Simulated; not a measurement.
# From HSE06 to G0W0: Ti2CO2/Ti2CO2 (MXene bilayer), part 2 of 2

Aim: the quasiparticle gap of Ti2CO2/Ti2CO2 (MXene bilayer), starting from HSE06.

HSE06, then G0W0 on it, plane waves, PAW. Known limits of the many-body steps: not at the basis limit; coarse mesh for a sheet.

So far. Step 2 (HSE06 levels on the mesh and at the corners of the zone): The gap is indirect, with the least direct gap 0.50 eV higher.

In doubt: masses and optical values from hybrid runs of this build are listed as unsure, which bears on the screening that GW takes from such a start.

### Step 3. G0W0 on the 6×6×1 mesh

G0W0 replaces the xc potential by the self-energy, built once from these orbitals. Only a window of levels is corrected, while the sums run over the empty bands that the input names. This step takes PAW set soft_1 files.

This step: G0W0 on HSE06, plane waves, PAW; PAW set soft_1.

The input, input.yaml:

```yaml
crystal:
  lattice:
    - [2.9853103339, 0.0, 0.0]
    - [-1.4926551669, 2.5853545873, 0.0]
    - [0.0, 0.0, 45.5]
  atoms:
    - { symbol: C, position: [0.0, 0.0, 0.425971892] }
    - { symbol: Ti, position: [0.3333333333, 0.6666666667, 0.4543806362] }
    - { symbol: Ti, position: [0.6666666667, 0.3333333333, 0.3975927658] }
    - { symbol: O, position: [0.6666666667, 0.3333333333, 0.4740695029] }
    - { symbol: O, position: [0.3333333333, 0.6666666667, 0.3776272809] }
    - { symbol: C, position: [0.6666666667, 0.3333333333, 0.5740211048] }
    - { symbol: Ti, position: [0.3333333333, 0.6666666667, 0.6024019226] }
    - { symbol: Ti, position: [0.0, 0.0, 0.5456576763] }
    - { symbol: O, position: [0.0, 0.0, 0.6223727191] }
    - { symbol: O, position: [0.3333333333, 0.6666666667, 0.5258329942] }
  periodic: [true, true, false]
kpoints:
  mp_grid: { grid: [6, 6, 1] }
hamiltonian:
  xc: hse06
  pseudopotentials: { kind: paw, paw: { folder: soft_1 } }
scf:
  occupations: { method: fixed }
gw:
  n_empty_bands: 151
  ecut_chi: 33
  qp_bands: [v3, c3]
  qp_kpoints: band_edges
  screening: { model: contour_deformation }
```

On the command line:

```bash
$ dft run input.yaml --threads 4 --pin off --max-ram 17510MiB --backend cpu --events-out ev --progress --plain --runs-dir out
```

Numbers of over 12 decimals in the logs are rounded to 6 here.

The log of the run:

```text
[...]
Crystal: 10 atoms, lattice volume = 351.173 Å³
Basis set: ecut = 420 eV, 6669 PW (Γ)
Bands: 50, of which v1, the nominal top of the filled ones, is band 40 counted from 1 (39 counted from 0)
Symmetry: 6 space group operations
[...]
k-points: 7 of 36 (time reversal used)
[...]
SCF iter  19: F=-12780.604036 eV  HF=-12780.604036 eV  |F-HF|=1.04e-7  |Δ(HF+E_count)|=   1.51e-7  Δρ=4.98e-6  dr2=1.38e-7  ethr=2.52e-9  ⟨swp⟩=2.6  Hψ=776  notcnv=0
SCF 1 stopped early in 19 iterations: F = -12780.604036 eV  dr2 = 1.38e-7
[...]
Frozen-core exchange: fock
SCF iter   1: F=—  HF=-12778.685603 eV  |F-HF|=—  |Δ(HF+E_count)|=         —  Δρ=1.79e-2  dr2=1.59e0  ethr=1.72e-9  ⟨swp⟩=13.6  Hψ=3328  notcnv=0
[...]
SCF iter  10: F=-12778.347004 eV  HF=-12778.347056 eV  |F-HF|=5.28e-5  |Δ(HF+E_count)|=   3.21e-5  Δρ=5.11e-5  dr2=8.26e-5  ethr=1.72e-9  ⟨swp⟩=5.0  Hψ=1230  notcnv=0
SCF 2 stopped early in 10 iterations: F = -12778.347004 eV  dr2 = 8.26e-5
[...]
hybrid outer 1: dexx = +9.592e-2 eV, tail = 3.41e-4 eV
[...]
Frozen-core exchange: fock
SCF iter   1: F=—  HF=-12778.345442 eV  |F-HF|=—  |Δ(HF+E_count)|=         —  Δρ=1.14e-4  dr2=9.53e-5  ethr=2.13e-6  ⟨swp⟩=3.6  Hψ=825  notcnv=0
[...]
SCF iter   7: F=-12778.345448 eV  HF=-12778.345448 eV  |F-HF|=2.06e-8  |Δ(HF+E_count)|=   1.94e-7  Δρ=2.76e-6  dr2=2.54e-8  ethr=2.75e-11  ⟨swp⟩=7.0  Hψ=1202  notcnv=0
SCF 3 converged in 7 iterations: F = -12778.345448 eV  dr2 = 2.54e-8
[...]
NSCF: frozen V_eff on 7 k-points
Exchange-term sweep: 0 of 7 (spin, k) points
Exchange-term sweep: 1 of 7 (spin, k) points
Exchange-term sweep: 2 of 7 (spin, k) points
Exchange-term sweep: 3 of 7 (spin, k) points
Exchange-term sweep: 4 of 7 (spin, k) points
Exchange-term sweep: 5 of 7 (spin, k) points
Exchange-term sweep: 6 of 7 (spin, k) points
Exchange-term sweep: 7 of 7 (spin, k) points
G₀W₀ screening: q 1/7
[... further progress lines ...]
[...]
Free energy (F): -12778.345450 eV
Frozen-core exchange: fock
[...]
Internal energy: -12778.345450 eV  (E = F + TS)
E sigma→0 (E₀):  -12778.345450 eV
Fermi energy:    -6.237398 eV
[...]
--- Band table (eV; the first three rows and the last of 7) ---
  k-point 0: bands = [... 36 lower, -6.4470, -6.4470, -6.2374, -6.2374, -4.9200, -4.9200, -4.7238, -4.7238, ... 1 higher]
  k-point 1: bands = [... 36 lower, -7.7136, -7.5640, -7.4903, -7.3589, -4.8935, -4.6921, -4.0479, -3.8497, ... 1 higher]
  k-point 2: bands = [... 36 lower, -8.6391, -8.4376, -8.2490, -8.0470, -5.2308, -5.0177, -3.6130, -3.5606, ... 1 higher]
  k-point 6: bands = [... 36 lower, -9.9234, -9.9132, -9.7135, -9.6866, -4.2413, -4.0533, -3.7119, -3.6894, ... 1 higher]
  the weakly bound empty levels are not read free of the cell's end (exact_exchange)
  guard bands above this table: 5 of the run's 50 bands. The solve was not asked for them (output.publish_guard_bands: true or output.eigenvalues: true publishes all)
--- G₀W₀: contour deformation, 7 samples at zero and on the imaginary axis and 2 off it, 36 q-points, 151 empty bands' worth ---
  eigenvalues of the whole cell's RPA ε∞ on this k-mesh (on a slab, of 1 + 4πα/V) = 1.2225, 5.3701, 5.3701; static W/v taken at q = 0 is 0.342343
  bands read: the sum over 191 bands ends inside a degenerate multiplet in 1 slot, whose members it reads at an even weight; the widest, k=0: bands 191 to 192 (counted from 1) at 1/2 each
  gw.qp_kpoints: band_edges: 5 of 7 stored k-points solved, in 1 pass; an edge of the gap read off the rows below is read off those points alone
    valence top: of the k-points left out ik 4 came nearest to being solved in a further pass, in band 40 (counted from 1, as in the quasiparticle table): it holds the edge there only if its correction is more favourable than any solved in that band by at least 1.922 eV; those differ by 0.111 eV
    conduction bottom: of the k-points left out ik 4 came nearest to being solved in a further pass, in band 41 (counted from 1, as in the quasiparticle table): it holds the edge there only if its correction is more favourable than any solved in that band by at least 0.660 eV; those differ by 0.199 eV
  `?` marks the rows in doubt; gw_qp.tsv's column doubts and the gw_qp event give each row's grounds
    ik  band        ε_KS         Σx   Σc(E_QP)       V_xc       Z   E_QP_lin       E_QP  E_QP is
     0    38     -6.4470   -19.6559     1.9117   -18.6280  0.7543    -5.5802    -5.5632  root
     0    39     -6.2374   -19.6434     1.9074   -18.6228  0.7545    -5.3678    -5.3506  root
     0    40     -6.2374   -19.6434     1.9074   -18.6228  0.7545    -5.3678    -5.3506  root
     0    41     -4.9200   -13.1864    -5.2547   -19.6217  0.7284    -3.6434    -3.7393  root
     0    42     -4.9200   -13.1864    -5.2547   -19.6217  0.7284    -3.6434    -3.7393  root
     0    43     -4.7238   -13.1954    -5.2492   -19.6278  0.7285    -3.4441    -3.5407  root
     1    38     -7.5640   -18.9463     1.6321   -18.2276  0.7452    -6.6701    -6.6506  root
     1    39     -7.4903   -21.1342     2.8545   -19.0620  0.7472    -6.7233    -6.7079  root
     1    40     -7.3589   -18.9383     1.6257   -18.2291  0.7456    -6.4613    -6.4424  root
     1    41     -4.8935   -13.1608    -4.9393   -19.1792  0.7309    -3.7422    -3.8144  root
     1    42     -4.6921   -13.1650    -4.9401   -19.1865  0.7308    -3.5379    -3.6106  root
     1    43     -4.0479   -13.2483    -5.7665   -20.1613  0.7131    -2.8098    -2.9014  root
     2    38     -8.4376   -20.7190     2.8468   -18.7107  0.7379    -7.6180    -7.5991  root
     2    39     -8.2490   -19.1948     2.1748   -17.9206  0.7406    -7.3695    -7.3484  root
     2    40     -8.0470   -19.1868     2.1722   -17.9177  0.7414    -7.1643    -7.1440  root
     2    41     -5.2308   -13.3862    -4.3990   -18.7922  0.7373    -4.1667    -4.2238  root
     2    42     -5.0177   -13.3885    -4.4113   -18.8101  0.7371    -3.9494    -4.0075  root
     2    43     -3.6130   -13.4506    -6.1105   -20.7604  0.7081    -2.3029    -2.4137  root ?
     3    38     -8.5447   -20.8472     3.0985   -18.5347  0.7392    -7.7750    -7.7586  root
     3    39     -8.2488   -19.5900     2.4770   -17.9775  0.7429    -7.4034    -7.3843  root
     3    40     -8.0472   -19.5845     2.4763   -17.9749  0.7431    -7.1994    -7.1804  root
     3    41     -5.4183   -13.4305    -4.2122   -18.6238  0.7400    -4.3901    -4.4371  root
     3    42     -5.2012   -13.4269    -4.2322   -18.6398  0.7398    -4.1686    -4.2207  root
     3    43     -3.7432   -12.9491    -5.9905   -20.0161  0.7084    -2.5869    -2.6668  root
     6    38     -9.9132   -22.3459     3.6384   -19.5059  0.7149    -9.1356    -9.1148  root
     6    39     -9.7135   -22.3284     3.6417   -19.5131  0.7194    -8.9083    -8.8872  root
     6    40     -9.6866   -22.5525     3.6552   -19.7029  0.7171    -8.9017    -8.8811  root
     6    41     -4.2413   -13.2345    -5.6672   -20.0440  0.7195    -3.0069    -3.0991  root
     6    42     -4.0533   -13.2375    -5.6586   -20.0420  0.7196    -2.8149    -2.9074  root
     6    43     -3.7119   -12.7059    -6.2077   -20.0282  0.7085    -2.5135    -2.5973  root
```

Run time: 7.1 min. Hardware: 4 threads of Arm Neoverse V1, shared host; peak memory 8.5 GiB; 27 min of CPU time.

Numbers from this step:

* bands summed: 191
* plane waves in the screening matrix: 193
* q-points in the mesh: 36
* G0W0 gap on the mesh: 0.9135 eV
* k of the valence top: 0, 0, 0
* k of the conduction bottom: 0, -0.5, 0
* starting gap on the mesh: 0.8191 eV
* Z at the valence top: 0.7545
* Z at the conduction bottom: 0.7400
* least direct G0W0 gap on the computed points: 1.611 eV

The gap on the mesh goes from 0.82 eV to 0.91 eV, a correction of +0.09 eV. Between the two edge states, bare exchange in place of the xc potential would open the gap by 6.21 eV, and correlation takes back 6.12 eV.

Limits: finite bands, cutoff and mesh; coarse mesh for a sheet. v1 is the top filled band, c1 the lowest empty one. The levels before and after the correction (eV, zero at the valence-band top of each column):

```csv
,conduction bottom,valence top
HSE06,0.82,0.00
G0W0,0.91,0.00
```

```csv
,level,occupation,energy (eV)
HSE06,Γ v3,2,-0.210
HSE06,Γ v2-v1,2,0.000
HSE06,Γ c1-c2,0,1.317
HSE06,Γ c3,0,1.514
HSE06,(0 -0.5 0) v3,2,-2.307
HSE06,(0 -0.5 0) v2,2,-2.011
HSE06,(0 -0.5 0) v1,2,-1.810
HSE06,(0 -0.5 0) c1,0,0.819
HSE06,(0 -0.5 0) c2,0,1.036
HSE06,(0 -0.5 0) c3,0,2.494
G0W0,Γ v3,2,-0.213
G0W0,Γ v2-v1,2,0.000
G0W0,Γ c1-c2,0,1.611
G0W0,Γ c3,0,1.810
G0W0,(0 -0.5 0) v3,2,-2.408
G0W0,(0 -0.5 0) v2,2,-2.034
G0W0,(0 -0.5 0) v1,2,-1.830
G0W0,(0 -0.5 0) c1,0,0.914
G0W0,(0 -0.5 0) c2,0,1.130
G0W0,(0 -0.5 0) c3,0,2.684
```

How the two edges are built up, in eV (the quasiparticle level is the starting level plus Σx plus Σc less Vxc):

```csv
run,edge,start,Σx,Σc,Vxc,Z,QP
G0W0,valence top,-6.24,-19.64,1.91,-18.62,0.75,-5.35
G0W0,conduction bottom,-5.42,-13.43,-4.21,-18.62,0.74,-4.44
```

For a hybrid start, Vxc holds its share of exact exchange.

### Step 4. Outcome

| Item | Value |
| --- | --- |
| HSE06 gap | 0.82 eV, indirect |
| G0W0 gap on the mesh | 0.91 eV, from k = Γ to k = (0.000, -0.500, 0.000) |
| GW settings | 6×6×1 mesh, 151 empty bands, screening to 33 eV, PAW set soft_1 files |
| known limits | not at the basis limit; coarse mesh for a sheet |

G0W0 changes the gap by +0.09 eV, from 0.82 eV to 0.91 eV on the mesh: the valence edge shifts by +0.89 eV and the conduction edge by +0.98 eV on the run's own scale; in a sheet such absolute shifts are far from their band limit. Z is 0.75 and 0.74 at the edges, as usual for well-defined quasiparticles. The GW step took 7.1 min, about 2.4 times the 3 min of the HSE06 step. Bands and cutoff are finite, so the gap is not at the basis limit. The miss can reach some tenths of an eV and take either sign; the mesh is an error of its own. Mesh or cutoff lie under what a gap needs, so these runs test behaviour and cost; their gaps are not to be quoted. The mesh in the plane is coarse for a sheet; gap and any exciton binding can still move on denser ones.

[Paths, hosts, dates, memory and timing lines, banners, echoed tables and standing remarks are left out of the program output.]

[Logs are printed without paths, hosts, clocks, repeated set-up lines and the standing remarks that a program may print on its own settings, such as how far it seeks lower states.]

[Runs of the session that timed out or met a known fault of the program may be left out.]

[Cells called generated may have been cut or substituted from an entry of the Crystallography Open Database or the Materials Project.]

[Hosts, paths, dates, database ids (printed as entryN), source tags and the programs' standing remarks are cut or masked in the printed files.]
